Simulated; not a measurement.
# Simulated STM of Fe(111)

Aim: Tersoff-Hamann images and vacuum spectra of Fe(111).

Method: plane-wave DFT, PBE-D3(BJ), built-in PAW, in the first sound run; inputs show where later runs differ.

Report form: the programs' logs are mostly left out.

## Step 1: Starting point

The cell holds 11 atoms: 11 Fe. Its edges and angles: a = 4.059 Å, b = 4.059 Å, c = 25.285 Å, α = 90.0°, β = 90.0°, γ = 120.0°. Vacuum lies along c.

## Step 2: Relaxation

The structure is relaxed first, because levels and dipoles at a surface follow the positions of the outer atoms.

input.yaml reads:

```yaml
crystal:
  lattice:
    - [4.05879292, 0.0, 0.0]
    - [-2.02939646, 3.51501778, 0.0]
    - [0.0, 0.0, 25.2849763629]
  atoms:
    - { symbol: Fe, position: [0.0, 0.0, 0.3361680026], spin: 2.5 }
    - { symbol: Fe, position: [0.66666667, 0.33333333, 0.3689344021], spin: 2.5 }
    - { symbol: Fe, position: [0.33333333, 0.66666667, 0.4017008016], spin: 2.5 }
    - { symbol: Fe, position: [0.0, 0.0, 0.434467201], spin: 2.5 }
    - { symbol: Fe, position: [0.66666667, 0.33333333, 0.4672336005], spin: 2.5 }
    - { symbol: Fe, position: [0.33333333, 0.66666667, 0.5], spin: 2.5 }
    - { symbol: Fe, position: [0.0, 0.0, 0.5327663995], spin: 2.5 }
    - { symbol: Fe, position: [0.66666667, 0.33333333, 0.565532799], spin: 2.5 }
    - { symbol: Fe, position: [0.33333333, 0.66666667, 0.5982991984], spin: 2.5 }
    - { symbol: Fe, position: [0.0, 0.0, 0.6310655979], spin: 2.5 }
    - { symbol: Fe, position: [0.66666667, 0.33333333, 0.6638319974], spin: 2.5 }
magnetization:
  spin_polarized: true
kpoints:
  mp_grid: { grid: [8, 8, 1] }
hamiltonian:
  xc: pbe
  dispersion: d3bj
scf:
  occupations: { method: fermi_dirac, width: 0.1 }
  convergence: { dr2_threshold: 1.0e-08 }
efield:
  axis: 3
  dipole_correction: true
  ramp_position: 0.97
  ramp_width: 0.06
relax:
  f_tol: 0.015
  max_steps: 90
  constraints: [{ sites: [0, 1, 2] }]
output:
  write_potential: true
  write_density: true
  volumetric_format: npy
```

Started as:

```console
> dft run input.yaml --threads 8 --pin off --max-ram 12288MiB --backend cpu --events-out ev --progress --plain --runs-dir out
```

Wall time 2.5 min (8 threads of Intel Xeon at 2.60GHz (Ice Lake), shared host); peak memory 2.3 GiB; 19 min of CPU time.

Step by step:

```tsv
step	energy less that of the first step (eV)	largest force component (eV/Å)
1	0.0000	0.9380
2	-0.1563	0.5306
3	-0.0771	0.8614
4	-0.2050	0.3280
5	-0.0738	0.2836
6	-0.2167	0.0927
7	-0.2163	0.5188
8	-0.2174	0.1067
9	-0.2125	1.3543
10	-0.2177	0.0798
11	-0.2174	0.2188
12	-0.2178	0.0319
13	-0.2178	0.0092
```

Relaxation steps 3, 5, 7, 9, 11 were tried and not accepted.

The run keeps the 6 symmetry operations that it works with, so distortions that break them were not tested.

The atoms that moved most (Å):

```tsv
atom	dx	dy	dz	length
Fe11	0.000	0.000	-0.326	0.326
Fe10	0.000	0.000	-0.267	0.267
Fe8	0.000	0.000	-0.159	0.159
Fe7	0.000	0.000	-0.141	0.141
Fe9	0.000	0.000	-0.105	0.105
Fe4	0.000	0.000	-0.091	0.091
Fe5	0.000	0.000	-0.088	0.088
Fe6	0.000	0.000	-0.087	0.087
```

Numbers from this step:

| Item | Value |
| --- | --- |
| energy at zero smearing | -49283.4727 eV |
| total moment | 26.97 μB |
| work function, upper face | 3.947 eV |
| work function, lower face | 3.843 eV |
| dipole along the normal | -0.008156 e·Å |
| step between the vacuum levels | 0.1034 eV |

Site moment by atom:

```tsv
atom	site moment (μB)
Fe1	2.84
Fe2	2.43
Fe3	2.49
Fe4	2.28
Fe5	2.29
Fe6	2.26
Fe7	2.24
Fe8	2.27
Fe9	2.50
Fe10	2.31
Fe11	2.76
```

The relaxation took 13 steps and lowered the energy by 0.22 eV; the largest force on the free atoms ends at 0.0092 eV/Å.

The work function of the upper face is 3.95 eV.

## Step 3: Images and spectra

This step: plane-wave DFT, PBE-D3(BJ), built-in PAW; Tersoff-Hamann images.

In the Tersoff-Hamann model the current follows the density of the states between the Fermi level and the bias, at the tip's place. That density is a faint tail, so the mesh is dense, empty bands are added and converged tightly, and narrow windows give the spectrum.

input.yaml reads:

```yaml
crystal:
  lattice:
    - [4.0587929215, 0.0, 0.0]
    - [-2.0293964607, 3.5150177787, 0.0]
    - [0.0, 0.0, 25.2849763629]
  atoms:
    - { symbol: Fe, position: [0.0, 0.0, 0.3361680026], spin: 2.5 }
    - { symbol: Fe, position: [0.6666666667, 0.3333333333, 0.3689344021], spin: 2.5 }
    - { symbol: Fe, position: [0.3333333333, 0.6666666667, 0.4017008016], spin: 2.5 }
    - { symbol: Fe, position: [0.0, 0.0, 0.4308586226], spin: 2.5 }
    - { symbol: Fe, position: [0.6666666667, 0.3333333333, 0.4637689337], spin: 2.5 }
    - { symbol: Fe, position: [0.3333333333, 0.6666666667, 0.4965726281], spin: 2.5 }
    - { symbol: Fe, position: [0.0, 0.0, 0.5271824543], spin: 2.5 }
    - { symbol: Fe, position: [0.6666666667, 0.3333333333, 0.559261919], spin: 2.5 }
    - { symbol: Fe, position: [0.3333333333, 0.6666666667, 0.5941340044], spin: 2.5 }
    - { symbol: Fe, position: [0.0, 0.0, 0.6205115606], spin: 2.5 }
    - { symbol: Fe, position: [0.6666666667, 0.3333333333, 0.6509249778], spin: 2.5 }
magnetization:
  spin_polarized: true
kpoints:
  mp_grid: { grid: [18, 18, 1] }
hamiltonian:
  xc: pbe
  dispersion: d3bj
scf:
  occupations: { method: fermi_dirac, width: 0.05 }
  convergence: { dr2_threshold: 1.0e-09 }
  n_extra_bands: 23
efield:
  axis: 3
  dipole_correction: true
  ramp_position: 0.97
  ramp_width: 0.06
output:
  band_densities:
    - { e_range: [-0.3, 0] }
    - { e_range: [-1.0, 0] }
    - { e_range: [-2.0, 0] }
    - { e_range: [0, 0.3] }
    - { e_range: [0, 1.0] }
    - { e_range: [0, 2.0] }
    - { e_range: [-2.0, -1.8] }
    - { e_range: [-1.8, -1.6] }
    - { e_range: [-1.6, -1.4] }
    - { e_range: [-1.4, -1.2] }
    - { e_range: [-1.2, -1.0] }
    - { e_range: [-1.0, -0.8] }
    - { e_range: [-0.8, -0.6] }
    - { e_range: [-0.6, -0.4] }
    - { e_range: [-0.4, -0.2] }
    - { e_range: [-0.2, 0.0] }
    - { e_range: [0.0, 0.2] }
    - { e_range: [0.2, 0.4] }
    - { e_range: [0.4, 0.6] }
    - { e_range: [0.6, 0.8] }
    - { e_range: [0.8, 1.0] }
    - { e_range: [1.0, 1.2] }
    - { e_range: [1.2, 1.4] }
    - { e_range: [1.4, 1.6] }
    - { e_range: [1.6, 1.8] }
    - { e_range: [1.8, 2.0] }
  band_residual_tolerance: 0.0001
  dos: { projected: true, e_range: [-5, 4] }
  write_potential: true
  write_density: true
  volumetric_format: npy
```

The job ended after 1.9 min (8 threads; peak memory 3.9 GiB; 14 min of CPU time).

Numbers from this step:

```yaml
energy_at_zero_smearing: -49283.4694 eV
total_moment: 27.26 μB
work_function_upper_face: 3.907 eV
work_function_lower_face: 3.810 eV
dipole_along_the_normal: -0.007642 e·Å
decay_constant_at_minus_0p3_v: 1.015 Å⁻¹
decay_constant_at_minus_1_v: 1.051 Å⁻¹
decay_constant_at_minus_2_v: 1.106 Å⁻¹
decay_constant_at_plus_0p3_v: 1.044 Å⁻¹
decay_constant_at_plus_1_v: 1.012 Å⁻¹
decay_constant_at_plus_2_v: 0.8767 Å⁻¹
step_between_the_vacuum_levels: 0.09693 eV
```

Tip height over the top atom over a1 and a2. Constant current at the density 4.046e-03 e/Å^3, sample bias +2 V.

Ten even steps from '_' (2.17 Å) to '@' (2.72 Å), each cell a mean:
```
==================++++++++++++++++++++++++==================
============================================================
============------------------------------==================
========------::::::::::::::::::::::------========++++++++++
++======----::::................::::----======++++++++++++++
++++====--::::....__________....::::--====++++++********++++
++++====--::....____________..::::--====++++****************
++++==----::..____________..::::--==++++****############****
**++==----::..__________..::--====++****######%%%%%%######**
**++==----::....____....::--==++++**####%%%%%%%%%%%%%%####**
**++==----::........::::--==++****####%%%%%%@@@@@@%%%%%%####
**++==----::::::::::--====++**####%%%%@@@@@@@@@@@@@@%%%%####
**++====----::::----==++++**####%%%%@@@@@@@@@@@@@@@@%%%%##**
**++====----------==++++**####%%%%@@@@@@@@@@@@@@@@@@%%%%##**
++++====------====++++**####%%%%@@@@@@@@@@@@@@@@@@%%%%####**
++==============++++**####%%%%@@@@@@@@@@@@@@@@@@%%%%####****
++============++++****####%%%%@@@@@@@@@@@@@@@@%%%%####****++
============++++****####%%%%%%%%@@@@@@@@@@%%%%%%####****++++
============++++****######%%%%%%%%%%%%%%%%%%######****++++++
==========++++++******########%%%%%%%%########******++++++==
==========++++++++********##############********++++++======
============++++++++++********************++++++++==========
```
Columns: a1 from 0 to 0.967; rows upwards: a2 from 0 to 0.967.

Tip height over the top atom over a1 and a2. Constant current at the density 3.556e-05 e/Å^3, sample bias -1 V, tip polarisation 0.4 along the up spin.

Ten even steps from '0' (3.94 Å) to '9' (4.08 Å), each cell a mean:
```
222222333333344443333333222222
222222222223333333222222222222
222222222222222222222222222222
332222211111111111122222333333
333221111000000111122233333333
333221100000000011223334444444
433221100000000112234445555554
433221000000001123344556666555
443221000000012234456667776665
543221000001123345667777777665
543221100111234456778888887765
543221111122345667888999888765
443221111233456678899999988765
433222222334566788999999987765
433222223345667889999999887655
332222233455678899999998876654
332222334456678899999988766544
322223334556678888888877665443
222223344556677788887766554433
222223344555666777766655444332
222223334455556666655544433322
222223333444555555544443332222
```
Columns: a1 from 0 to 0.967; rows upwards: a2 from 0 to 0.967.

Tip height over the top atom over a1 and a2. Constant current at the density 1.179e-03 e/Å^3, sample bias -2 V.

Ten even steps from '_' (2.35 Å) to '@' (2.67 Å), each cell a mean:
```
::::::::::::::------------========------------::::::::::::::
::::::::::::::::::::::--------------::::::::::::::::::::::::
::::::::::::::::::::::::::::::::::::::::::::::::::::::::::::
::::::::::::............................::::::::::::--------
----::::::........______________......::::::::--------------
----::::::....__________________....::::------==============
==----::::....________________....::::----====++++++++++====
==----::::..________________....::----====++++++******++++++
====--::::..______________..::::--====++******######******++
++==--::::..__________....::----==++****##############****++
++==--::::....____......::--====++**####%%%%%%%%%%%%####**++
++==--::::..........::::--==++****##%%%%@@@@@@@@%%%%%%##**++
====--::::........::::--==++**####%%%%@@@@@@@@@@@@%%%%##**++
==----::::....::::----==++**####%%@@@@@@@@@@@@@@@@%%####**++
==--::::::::::::----==++****##%%%%@@@@@@@@@@@@@@%%%%##**++++
----::::::::::----==++++**##%%%%@@@@@@@@@@@@@@%%%%##****++==
--::::::::::::--====++****##%%%%@@@@@@@@@@@@%%%%##****++====
::::::::::::----====++****##%%%%%%%%%%%%%%%%####****++====--
::::::::::::----==++++****####%%%%%%%%%%####****++++====----
::::::::::::----====++++****############****++++====----::::
::::::::::::----====++++++************++++++====------::::::
::::::::::::------======++++++++++++++======------::::::::::
```
Columns: a1 from 0 to 0.967; rows upwards: a2 from 0 to 0.967.

Tip height over the top atom over a1 and a2. Constant current at the density 1.384e-03 e/Å^3, sample bias -2 V, tip polarisation 0.4 along the up spin.

Ten even steps from '0' (2.29 Å) to '9' (2.70 Å), each cell a mean:
```
222233333344444444443333322222
222222333333333333333322222222
332222222222222222222222233333
333222211111111111222223333333
333222111100000111222333344443
433221110000000112223344444444
443321100000000122334455555555
543321100000001223445566666655
543321100000112344566677777665
543321100001223455677788877766
543321110112234566778888888776
543321111223445677889999988776
543322112234556788999999988776
543222222345567889999999988765
443222233455678899999999887765
433222334456778899999999877655
333223334556778899999988776554
332223344566778889998887765543
322233344566778888888776655433
222233344556677777777665544333
222233344555666666666554443332
222233334445555555555444333222
```
Columns: a1 from 0 to 0.967; rows upwards: a2 from 0 to 0.967.

Density over a1 and a2. Constant height 4 Å over the top atom, sample bias +1 V.

Ten even steps from '_' (6.23 × 1e-5 e/Å³) to '@' (7.53 × 1e-5 e/Å³), each cell a mean:
```
@@@@%%%%%%####****++++================++++****####%%%%%%@@@@
%%%%%%####****++++====--------------====++****####%%%%%%@@@@
%%%%####**++++==----::::::::::::::----==++++**####%%%%%%%%%%
%%####**++====--::::............::::--==++++**####%%%%%%%%%%
####**++==----::....________....::::--==++****####%%%%%%%%%%
##**++==--::::..______________..::::--==++**####%%%%%%%%%%##
**++==----::..______________....::--==++++**####%%%%%%%%####
**++==--::....______________..::----==++**####%%%%%%%%####**
++==--::::..____________....::----==++**####%%%%%%%%%%####**
++==--::::....________....::--====++**####%%%%%%%%%%%%##****
++==--::::............::::--==++++**##%%%%%%@@@@%%%%%%##****
++==----::::::::::::----====++****##%%%%@@@@@@@@@@%%%%##****
++====--------------====++++**####%%%%@@@@@@@@@@@@%%%%##****
++++================++++****##%%%%@@@@@@@@@@@@@@@@%%%%##****
****++++++++++++++******####%%%%@@@@@@@@@@@@@@@@@@%%%%####**
******************######%%%%%%@@@@@@@@@@@@@@@@@@%%%%%%######
####################%%%%%%%%%%@@@@@@@@@@@@@@@@%%%%%%%%%%####
%%##########%%%%%%%%%%%%%%%%%%%%%%%%%%%%%%%%%%%%%%%%%%%%%%%%
%%%%%%%%%%%%%%%%%%%%%%%%%%%%%%%%%%%%%%%%%%%%%%%%%%%%%%%%%%%%
%%%%%%%%%%%%%%%%%%%%##########################%%%%%%%%%%%%%%
@@@@@@@@%%%%%%%%########******************######%%%%%%%%%%@@
@@@@@@%%%%%%######******++++++++++++++******######%%%%%%@@@@
```
Columns: a1 from 0 to 0.967; rows upwards: a2 from 0 to 0.967.

Table of local density of states 4 A over the top atom by energy, zero at the Fermi level; values in e/(Å³ eV):

```tsv
energy (eV)	mean over the cell	over Fe (atom 11)
-1.90	8.9e-6	9.7e-6
-1.70	1.1e-5	1.1e-5
-1.50	9.8e-6	8.8e-6
-1.30	2.0e-5	2.3e-5
-1.10	2.0e-5	2.8e-5
-0.90	7.4e-6	1.0e-5
-0.70	1.3e-5	1.5e-5
-0.50	9.4e-6	1.1e-5
-0.30	5.6e-5	6.3e-5
-0.10	6.3e-5	7.3e-5
0.10	1.0e-4	1.1e-4
0.30	6.0e-5	5.6e-5
0.50	1.7e-5	1.9e-5
0.70	1.3e-4	1.4e-4
0.90	4.6e-5	5.2e-5
1.10	1.2e-4	1.4e-4
1.30	2.2e-4	2.6e-4
1.50	4.4e-4	5.2e-4
1.70	2.0e-4	2.6e-4
1.90	2.0e-4	2.6e-4
```

The spin polarisation of the vacuum states at 4 A by energy, zero at the Fermi level:

```tsv
energy (eV)	mean over the cell	over Fe (atom 11)
-1.90	0.820	0.820
-1.70	0.718	0.741
-1.50	0.0793	0.210
-1.30	0.327	0.506
-1.10	0.624	0.759
-0.90	0.480	0.611
-0.70	-0.0512	0.117
-0.50	-0.0682	0.117
-0.30	0.697	0.734
-0.10	0.505	0.589
0.10	-0.354	-0.218
0.30	-0.270	0.0302
0.50	0.515	0.781
0.70	-0.643	-0.585
0.90	-0.789	-0.735
1.10	0.432	0.367
1.30	0.744	0.667
1.50	-0.307	-0.305
1.70	0.258	0.206
1.90	0.353	0.378
```

States from 0 to 2 eV. Table of planar mean of the window's density by height over the top atom:

```tsv
height over the top atom (Å)	planar mean of the window's density (e/Å³)
1.50	0.0207
1.75	0.0139
2.00	0.00927
2.25	0.00614
2.50	0.00405
2.75	0.00266
3.00	0.00174
3.25	0.00114
3.50	7.4e-4
3.75	4.8e-4
4.00	3.1e-4
4.25	2.0e-4
4.50	1.3e-4
4.75	8.2e-5
5.00	5.2e-5
5.25	3.3e-5
5.50	2.1e-5
5.75	1.4e-5
6.00	8.8e-6
6.25	5.6e-6
6.50	3.6e-6
6.75	2.3e-6
7.00	1.5e-6
```

Projected DOS per atom over height of the atomic layer and energy from the Fermi level. Layers: Fe Fe Fe Fe Fe Fe Fe Fe Fe Fe Fe from below.

Ten even steps from '0' (0.16 states/eV) to '9' (3.36 states/eV), each cell a mean:
```
00000000000
00000000000
00000000000
01111111110
24445554443
54354345345
64433333446
21211111212
21100100112
32122222122
64344444345
47567786584
59998989896
77655455667
42321212324
63443434445
74434344447
44445553444
12221213222
11222222221
01121212110
00011111000
```
Columns: height of the atomic layer (Å) from 8.5 to 16.5 (not evenly spaced); rows upwards: energy from the Fermi level (eV) from -4.97 to 3.92.

Site moment by atom:

```tsv
atom	site moment (μB)
Fe1	2.84
Fe2	2.45
Fe3	2.52
Fe4	2.32
Fe5	2.31
Fe6	2.29
Fe7	2.27
Fe8	2.30
Fe9	2.52
Fe10	2.34
Fe11	2.76
```

Spin density in the ca plane at fractional y = 0.000, with atoms of Fe within 0.2 Å of it.

Ten even steps from '0' (0.0 e/Å³) to '9' (5.0 e/Å³), each cell a mean:
```
00000002661000363000046200026410000000000000
00000000110000010000001000001000000000000000
00000000000000000000000000000000000000000000
00000000000000000000000000000000000000000000
00000000000000000000000000000000000000000000
00000000000000000000000000000000000000000000
00000000000000000000000000000000000000000000
00000000000000000000000000000000000000000000
00000000000000000000000000000000000000000000
00000001330000131000022100012200000000000000
00000002992000494000169200039610000000000000
```
Columns run along c (16.0 Å, from fractional 0.22 to 0.85 of the cell), rows up along a (4.1 Å). Atoms in or near the plane, at fractional coordinates: Fe at (0.34, 0.00), Fe at (0.43, 0.00), Fe at (0.53, 0.00), Fe at (0.62, 0.00).

(Part 1 of 2 ends here.)

[Logs are printed without paths, hosts, clocks, repeated set-up lines and the standing remarks that a program may print on its own settings, such as how far it seeks lower states.]

[Hosts, paths, dates, database ids (printed as entryN), source tags and the programs' standing remarks are cut or masked in the printed files.]
